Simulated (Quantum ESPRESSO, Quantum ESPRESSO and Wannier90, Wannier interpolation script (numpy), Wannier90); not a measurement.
**1T CrSe2 monolayer: anomalous Hall and Nernst conductivities from Wannier functions**

Aim: the intrinsic anomalous Hall and Nernst conductivities of 1T CrSe2 monolayer, and how far they are converged.

Method: PBE, plane waves, spinors with spin–orbit coupling; Wannier interpolation, in Quantum ESPRESSO and Wannier90.

This is a report of a sequence of runs, with most program output left out.

### 1. The starting structure

The cell holds 3 atoms: 1 Cr and 2 Se. Its edges and angles: a = 3.553 Å, b = 3.553 Å, c = 15.990 Å, α = 90.0°, β = 90.0°, γ = 120.0°. own sheet built from covalent radii, 13 A of vacuum; start for a relaxation. Vacuum lies along c.

 

### 2. Coarse relaxation

The built sheet is only a guess, so atoms and in-plane cell are relaxed first, cheaply: no spin–orbit coupling and a coarse mesh. The height of the cell is held.

Input file relax.in:

```
&control
  calculation = 'vc-relax', prefix = 'w', outdir = './tmp', pseudo_dir = './pseudo', forc_conv_thr = 2e-03, etot_conv_thr = 1e-5, nstep = 45
/
&system
  ibrav = 0, nat = 3, ntyp = 2
  ecutwfc = 85
  occupations = 'smearing', smearing = 'fd', degauss = 0.003675
  nspin = 2
  starting_magnetization(1) = 0.321
/
&electrons
  conv_thr = 1e-09, mixing_beta = 0.4, electron_maxstep = 100
/
&ions
/
&cell
  cell_dofree = '2Dxy', press_conv_thr = 2.0
/
CELL_PARAMETERS angstrom
 3.5534800000 0.0000000000 0.0000000000
 -1.7767400000 3.0774040000 0.0000000000
 0.0000000000 0.0000000000 15.9900000000
ATOMIC_SPECIES
 Cr 1.0 Cr.upf
 Se 1.0 Se.upf
ATOMIC_POSITIONS crystal
 Cr 0.0000000000 0.0000000000 0.5000000000
 Se 0.3333333300 0.6666666700 0.5934616400
 Se 0.6666666700 0.3333333300 0.4065383600
K_POINTS automatic
 5 5 1 0 0 0
```

On the command line:

```
> OMP_NUM_THREADS=1 mpirun -n 4 pw.x -nk 4 -in relax.in > relax.out
```

The job ended after 5.5 min (4 MPI ranks of Arm Neoverse V1, shared host; 22 min of CPU time).

Over 11 geometries the lattice constant goes from 3.553 to 3.472 Å and the thickness between the outer atoms from 2.99 to 2.97 Å; the total force ends at 2.0e-4 eV/Å.

### 3. Relaxation

A finer mesh and a tighter force limit finish the relaxation; a new start also renews the basis for the changed cell.

Input file relax.in:

```
&control
  calculation = 'vc-relax', prefix = 'w', outdir = './tmp', pseudo_dir = './pseudo', forc_conv_thr = 4e-04, etot_conv_thr = 1e-5, nstep = 45
/
&system
  ibrav = 0, nat = 3, ntyp = 2
  ecutwfc = 85
  occupations = 'smearing', smearing = 'fd', degauss = 0.003675
  nspin = 2
  starting_magnetization(1) = 0.321
/
&electrons
  conv_thr = 1e-09, mixing_beta = 0.4, electron_maxstep = 100
/
&ions
/
&cell
  cell_dofree = '2Dxy', press_conv_thr = 0.5
/
CELL_PARAMETERS angstrom
 3.4717566687 0.0000000000 0.0000000000
 -1.7358783344 3.0066294709 0.0000000000
 0.0000000000 0.0000000000 15.9900000000
ATOMIC_SPECIES
 Cr 1.0 Cr.upf
 Se 1.0 Se.upf
ATOMIC_POSITIONS crystal
 Cr 0.0000000000 0.0000000000 0.5000000000
 Se 0.3333333333 0.6666666667 0.5927196062
 Se 0.6666666667 0.3333333333 0.4072803938
K_POINTS automatic
 7 7 1 0 0 0
```

Wall time 5.3 min (4 MPI ranks); 21 min of CPU time.

Over 9 geometries the lattice constant goes from 3.472 to 3.455 Å and the thickness between the outer atoms from 2.97 to 3.00 Å; the total force ends at 0.011 eV/Å.

### 4. Self-consistent run

Anomalous and spin Hall currents need spin–orbit coupling here, so the states are spinors from the start. The run fixes the density and the energy scale for the windows of the Wannier step. With the coupling on, the direction of the moments lowers the symmetry and decides which components may be finite.

Starting order: parallel moments, majority spin along (0.00, 0.00, 1.00).

Input file scf.in:

```
&control
  calculation = 'scf', prefix = 'w', outdir = './tmp', pseudo_dir = './pseudo'
/
&system
  ibrav = 0, nat = 3, ntyp = 2
  ecutwfc = 80
  occupations = 'smearing', smearing = 'fd', degauss = 0.003675
  nbnd = 59
  noncolin = .true., lspinorb = .true.
  starting_magnetization(1) = 0.321, angle1(1) = 0.0000, angle2(1) = 0.0000
/
&electrons
  conv_thr = 1e-09, mixing_beta = 0.7, mixing_mode = 'local-TF', electron_maxstep = 100
/
CELL_PARAMETERS angstrom
 3.45522246 0.00000000 0.00000000
 -1.72761123 2.99231043 0.00000000
 0.00000000 0.00000000 15.99000000
ATOMIC_SPECIES
 Cr 1.0 Cr.upf
 Se 1.0 Se.upf
ATOMIC_POSITIONS crystal
 Cr 0.00000000 -0.00000000 0.50000000
 Se 0.33333333 0.66666667 0.59378858
 Se 0.66666667 0.33333333 0.40621142
K_POINTS automatic
 7 7 1 0 0 0
```

On the command line:

```
> OMP_NUM_THREADS=1 mpirun -n 4 pw.x -nk 4 -in scf.in > scf.out
```

Wall time 7 min (4 MPI ranks).

Read from the output:

```yaml
fermi_energy: 0.3446 eV
magnetization: 0, 0, 2.28 μB
absolute_magnetization: 3.2 μB
```

Spin moment in the sphere by atom:

```
atom  x (μB)  y (μB)  z (μB)  size
 Cr1    0.00    0.00    2.48  2.48
 Se2    0.00    0.00   -0.16  0.16
 Se3    0.00    0.00   -0.16  0.16
```

The run ends ferromagnetic, in the typed pattern.

### 5. States along a path

A path that lies mostly off the mesh serves as the test of the interpolation.

Input file bands.in:

```
&control
  calculation = 'bands', prefix = 'w', outdir = './tmp', pseudo_dir = './pseudo', verbosity = 'low'
/
&system
  ibrav = 0, nat = 3, ntyp = 2
  ecutwfc = 80
  occupations = 'smearing', smearing = 'fd', degauss = 0.003675
  nbnd = 59
  noncolin = .true., lspinorb = .true.
  starting_magnetization(1) = 0.321, angle1(1) = 0.0000, angle2(1) = 0.0000
/
&electrons
  conv_thr = 1e-09, mixing_beta = 0.7, mixing_mode = 'local-TF', electron_maxstep = 100, diago_full_acc = .true.
/
CELL_PARAMETERS angstrom
 3.45522246 0.00000000 0.00000000
 -1.72761123 2.99231043 0.00000000
 0.00000000 0.00000000 15.99000000
ATOMIC_SPECIES
 Cr 1.0 Cr.upf
 Se 1.0 Se.upf
ATOMIC_POSITIONS crystal
 Cr 0.00000000 -0.00000000 0.50000000
 Se 0.33333333 0.66666667 0.59378858
 Se 0.66666667 0.33333333 0.40621142
K_POINTS crystal_b
4
 0.00000000 0.00000000 0.00000000 10
 0.50000000 0.00000000 0.00000000 10
 0.33333333 0.33333333 0.00000000 10
 0.00000000 0.00000000 0.00000000 10
```

On the command line:

```
> OMP_NUM_THREADS=1 mpirun -n 4 pw.x -nk 4 -in bands.in > bands.out
```

The job ended after 4.2 min (4 MPI ranks).

### 6. States on the Wannier mesh

This interface needs every point of a uniform mesh, without symmetry, and many empty states for the outer window.

Input file nscf.in:

```
&control
  calculation = 'nscf', prefix = 'w', outdir = './tmp', pseudo_dir = './pseudo', verbosity = 'low'
/
&system
  ibrav = 0, nat = 3, ntyp = 2
  ecutwfc = 80
  occupations = 'smearing', smearing = 'fd', degauss = 0.003675
  nbnd = 122
  noncolin = .true., lspinorb = .true.
  starting_magnetization(1) = 0.321, angle1(1) = 0.0000, angle2(1) = 0.0000
  nosym = .true., noinv = .true.
/
&electrons
  conv_thr = 1e-09, mixing_beta = 0.7, mixing_mode = 'local-TF', electron_maxstep = 100, diago_full_acc = .true.
/
CELL_PARAMETERS angstrom
 3.45522246 0.00000000 0.00000000
 -1.72761123 2.99231043 0.00000000
 0.00000000 0.00000000 15.99000000
ATOMIC_SPECIES
 Cr 1.0 Cr.upf
 Se 1.0 Se.upf
ATOMIC_POSITIONS crystal
 Cr 0.00000000 -0.00000000 0.50000000
 Se 0.33333333 0.66666667 0.59378858
 Se 0.66666667 0.33333333 0.40621142
K_POINTS crystal
25
 0.0000000000 0.0000000000 0.0000000000 0.04000000
 0.0000000000 0.2000000000 0.0000000000 0.04000000
 0.0000000000 0.4000000000 0.0000000000 0.04000000
 ... (the rest of the uniform mesh)
```

On the command line:

```
> OMP_NUM_THREADS=1 mpirun -n 4 pw.x -nk 4 -in nscf.in > nscf.out
```

It took 12 min on 4 MPI ranks; 47 min of CPU time.

### 7. The interface to Wannier90

Overlaps between neighbouring points give spreads and the position operator; the spin matrices serve the spin current.

Input file pw2wan.in:

```
&inputpp
  outdir = './tmp', prefix = 'w', seedname = 'w'
  write_mmn = .true., write_amn = .true., write_spn = .true., spn_formatted = .true.
/
```

On the command line:

```
> OMP_NUM_THREADS=1 mpirun -n 4 pw2wannier90.x -in pw2wan.in > pw2wannier90.out
```

The job ended after 60 s (4 MPI ranks).

### 8. Subspace and localisation

Wannier90 first disentangles the subspace, then fixes the gauge.

Input file w.win:

```
num_wann = 28
num_bands = 94
exclude_bands = 1-28
dis_win_max = 21.46
dis_froz_max = 3.34
dis_num_iter = 200
dis_conv_tol = 1e-7
dis_mix_ratio = 0.8
num_iter = 200
conv_tol = 1e-6
conv_window = 4
num_print_cycles = 50
guiding_centres = true
spinors = true
spn_formatted = true
write_u_matrices = true
begin projections
f=0.000000,-0.000000,0.500000:s;d
f=0.333333,0.666667,0.593789:s;p
f=0.666667,0.333333,0.406211:s;p
end projections
begin unit_cell_cart
ang
 3.45522246 0.00000000 0.00000000
 -1.72761123 2.99231043 0.00000000
 0.00000000 0.00000000 15.99000000
end unit_cell_cart
begin atoms_frac
Cr 0.00000000 -0.00000000 0.50000000
Se 0.33333333 0.66666667 0.59378858
Se 0.66666667 0.33333333 0.40621142
end atoms_frac
mp_grid = 5 5 1
begin kpoints
 0.0000000000 0.0000000000 0.0000000000
 0.0000000000 0.2000000000 0.0000000000
 0.0000000000 0.4000000000 0.0000000000
 ... (the rest of the uniform mesh)
end kpoints
```

On the command line:

```
> OMP_NUM_THREADS=1 mpirun -n 4 wannier90.x w > wannier90.out
```

This step gave:

```
gauge-invariant spread : 30.01 Å²
diagonal spread        : 0.03226 Å²
off-diagonal spread    : 5.347 Å²
total spread           : 35.39 Å²
```

### 9. Check of the interpolation

Before any sum the model is held against the path.

Input file w.win:

```
(the same file with)
geninterp = true
```

On the command line:

```
> OMP_NUM_THREADS=1 postw90.x w > geninterp.out
```

Wannier model against the run's bands. The electronic bands at the labelled points (eV, zero at the Fermi level; # counts the bands kept):

```csv
point,#11,#12,#13,#14,#15,#16,#17,#18
Γ,-0.74,0.58,0.79,0.91,1.12,1.50,1.50,1.81
halfway,-0.89,-0.87,-0.50,0.04,0.51,1.30,1.62,2.38
M,-1.26,-0.97,-0.86,-0.64,-0.31,0.95,2.35,2.48
halfway,-1.87,-1.81,-0.69,-0.42,-0.23,1.65,1.85,2.35
K,-1.94,-1.91,-0.76,-0.25,-0.20,1.87,1.91,2.19
halfway,-0.97,-0.93,-0.84,0.01,0.23,1.75,1.81,2.08
Γ,-0.74,0.58,0.79,0.91,1.12,1.50,1.50,1.81
```

The same for DFT:

```
point    #11    #12    #13    #14    #15   #16   #17   #18
    Γ  -0.74   0.58   0.79   0.91   1.12  1.50  1.50  1.81
    M  -1.26  -0.98  -0.88  -0.64  -0.30  0.95  2.35  2.49
    K  -1.94  -1.91  -0.76  -0.25  -0.20  1.86  1.89  2.20
    Γ  -0.74   0.58   0.79   0.91   1.12  1.50  1.50  1.81
```

Numbers from this step:

| Quantity | Value |
| --- | --- |
| miss along the path near the Fermi energy, r.m.s. | 0.0082 eV |
| miss along the path near the Fermi energy, largest | 0.0518 eV |

### 10. Interpolation on dense meshes

The Berry curvature peaks sharply where spin–orbit coupling splits states near the Fermi energy, so the sum is repeated on finer meshes, and a temperature smooths the occupation step.

A script takes Wannier90's subspace and gauge as they are, with no iterations of its own, and reads the exact spin matrices. Pairs of states closer than 0.02 eV are damped in the spin and orbital sums (the key broadening serves the optics alone). Meshes are rounded to multiples of the Wannier mesh, and the results are averaged over the point group, which imposes its zeros and equalities. The cell holds 16.0 Å along the normal, vacuum included. Logs give S/cm of that cell; tables and results give the sheet's conductance, and components with a current or field along the normal have no meaning. The axis is that of the majority spin, which the programs print as a positive magnetization.

Input file berry.in:

```
seed = w
model = wannier90
reduce_mesh = true
fermi_energy = 0.34463
temperature = 100
threads = 4
electrons = 18
moments = -0.000 0.000 2.478  0.000 -0.000 -0.160  0.000 -0.000 -0.160
meshes = 55 55 1  115 115 1  175 175 1
outer_window = -13.71 21.46
frozen_window = -13.71 3.34
broadening = 0.2
plane = -0.5 -0.5 -0.0  1 0 0  0 1 0
plane_points = 61
node_window = 0.2
node_mesh = 14
```

On the command line:

```
> python berry.py berry.in
```

It took 6.7 s on 4 threads; peak memory 0.2 GiB.

Counting electrons on the dense mesh moves the Fermi energy by -25 meV from the typed one; the mesh and smearing of the self-consistent run and the miss of the model all enter. All sums of the script use the moved value.

The model follows the run's bands within 1.5 eV of the Fermi energy to 8.2 meV r.m.s. and 52 meV at worst, inside the 50 and 400 meV that were set as limits.

On the meshes from coarse to fine the Hall conductance at 100 K reads 0.688, 0.677 and 0.680 e²/h. The last step changes it by under 1 %, so at the Fermi energy the sum has settled for this model.

On the meshes from coarse to fine the spin Hall component z:xy at 100 K reads -0.017, -0.025 and -0.026 (hbar/e) e²/h. The value is small.

T = 100 K, mesh [175, 175, 1]. Anomalous Hall conductivity, xy against shift of the Fermi energy, zero at the neutral filling:

```csv
shift of the Fermi energy (eV),"anomalous Hall conductivity, xy (e²/h)"
-1.50,1.03
-1.40,0.41
-1.35,-0.932
-1.25,-1.15
-1.20,0.282
-1.10,-1.38
-1.00,-2.58
-0.95,1.12
-0.85,-1.07
-0.75,0.036
-0.70,0.038
-0.60,0.403
-0.55,0.505
-0.45,0.479
-0.35,0.437
-0.30,0.437
-0.20,0.207
-0.10,1.34
-0.05,0.938
0.00,0.68
0.05,0.526
0.10,0.433
0.20,0.393
0.30,0.402
0.35,0.374
0.45,0.236
0.55,0.007
0.60,-0.15
0.70,-0.456
0.75,-0.579
0.85,-0.637
0.95,-0.462
1.00,-0.315
1.10,-0.03
1.20,-0.005
1.25,-0.006
1.35,-0.009
1.40,-0.009
1.50,-0.009
```

T = 100 K, mesh [175, 175, 1]. The spin Hall conductivity, z:xy by shift of the Fermi energy, zero at the neutral filling:

```csv
shift of the Fermi energy (eV),"spin Hall conductivity, z:xy ((hbar/e) e²/h)"
-1.50,-0.362
-1.35,-0.332
-1.20,-0.393
-1.05,-0.153
-0.95,-0.812
-0.80,0.393
-0.65,0.4
-0.50,0.205
-0.35,0.085
-0.20,0.166
-0.05,-0.157
0.00,-0.026
0.05,0.064
0.20,0.178
0.35,0.205
0.50,0.262
0.65,0.274
0.80,0.3
0.95,0.234
1.05,0.073
1.20,0.001
1.35,-0.001
1.50,0.001
```

Sign(Ω) log10(1 + |Ω|/Å²), Ω along z of the filled states over k along [1.0, 0.0, 0.0] and k along [0.0, 1.0, 0.0].

Ten even steps from '_' (-1.25) to '@' (0.32), each cell a mean:
```
############################################################
############**********######################################
########**--==**##%%##++==++################################
######++__::==##%%@@@@%%**--..::++##########################
####++----++########**######**++--==****####################
##********##########******##############**##################
##**##%%@@##################%%########@@%%##################
####**##@@##****##%%##**++++**####****##@@%%****############
####**++%%##****##%%==::____..::**##****##%%**++############
######====########%%--__++%%%%++__==##########==--##########
########..++######%%++..++%%%%%%**::--##%%####**::==########
########==::**####%%##--::**%%%%%%++..++%%######++..**######
##########--==########%%==__++%%%%++__--%%########====######
############++**%%##****##**::..____::==%%##****##%%++**####
############****%%@@##****####**++++**##%%##****##@@##**####
##################%%@@########%%##################@@%%##**##
##################**##############******##########********##
####################****==--++**######**########++----++####
##########################++::..--**%%@@@@%%##==::__++######
##############################**++==++##%%##**==--**########
######################################**********############
############################################################
```
Columns: k along [1.0, 0.0, 0.0] from -0.5 to 0.5; rows upwards: k along [0.0, 1.0, 0.0] from -0.5 to 0.5.

### 11. A check by hand

The log gives 164.7 S/cm for a cell 15.99 Å high. A sheet's conductance is that value times the height: 164.7 S/cm × 15.99×10⁻⁸ cm = 2.634×10⁻⁵ S. One quantum is e²/h = 3.874×10⁻⁵ S, so the sheet carries 0.680 e²/h, whatever the vacuum.

### 12. Outcome

```json
{
 "state": "ferromagnetic",
 "anomalous Hall conductivity at 100 K, σ_xy": "0.68 e²/h",
 "anomalous Nernst conductivity at 100 K": "0.37 nA/K, in doubt",
 "spin Hall conductivity z:xy (spin:current,field) at 100 K": "-0.026 (hbar/e) e²/h",
 "Wannier functions": "28, miss along the path 8.2 meV r.m.s. near the Fermi energy"
}
```

**Reading.** At 100 K the intrinsic Hall conductivity of the sheet is 0.68 e²/h. The spin Hall conductivity z:xy is -0.026 (hbar/e) e²/h. In doubt: the Nernst value (not checked against a second model). A shift of the Fermi energy by ±0.1 eV moves the largest component between 0.433 and 1.34 e²/h, so doping, disorder or another functional can change it much. The curvature on the map reaches about 40 Å². In the results only the spin Hall component with the spin along the moments is given; where spin–orbit splittings are small, it also hangs on the damping of close pairs (0.02 eV here). Only the intrinsic part is computed; wherever there are carriers, scattering adds side-jump and skew parts of either sign. The typed magnetic state was kept; it was not shown to be the lowest, and a real sample may order otherwise.

[Logs and program files are shortened in this print: banners, set-up blocks, solver, clock and traceback lines can be left out without a mark of their own.]

[Logs are printed without paths, hosts, clocks, repeated set-up lines and the standing remarks that a program may print on its own settings, such as how far it seeks lower states.]

[Hosts, paths, dates, database ids (printed as entryN), source tags and the programs' standing remarks are cut or masked in the printed files.]

[Where a cell is said to come from a database of computed structures, the database is the Materials Project.]

[Lattice constants of own cells that a recipe calls measured were typed without a cited source.]

[This study's Quantum ESPRESSO runs used version 7.5.]
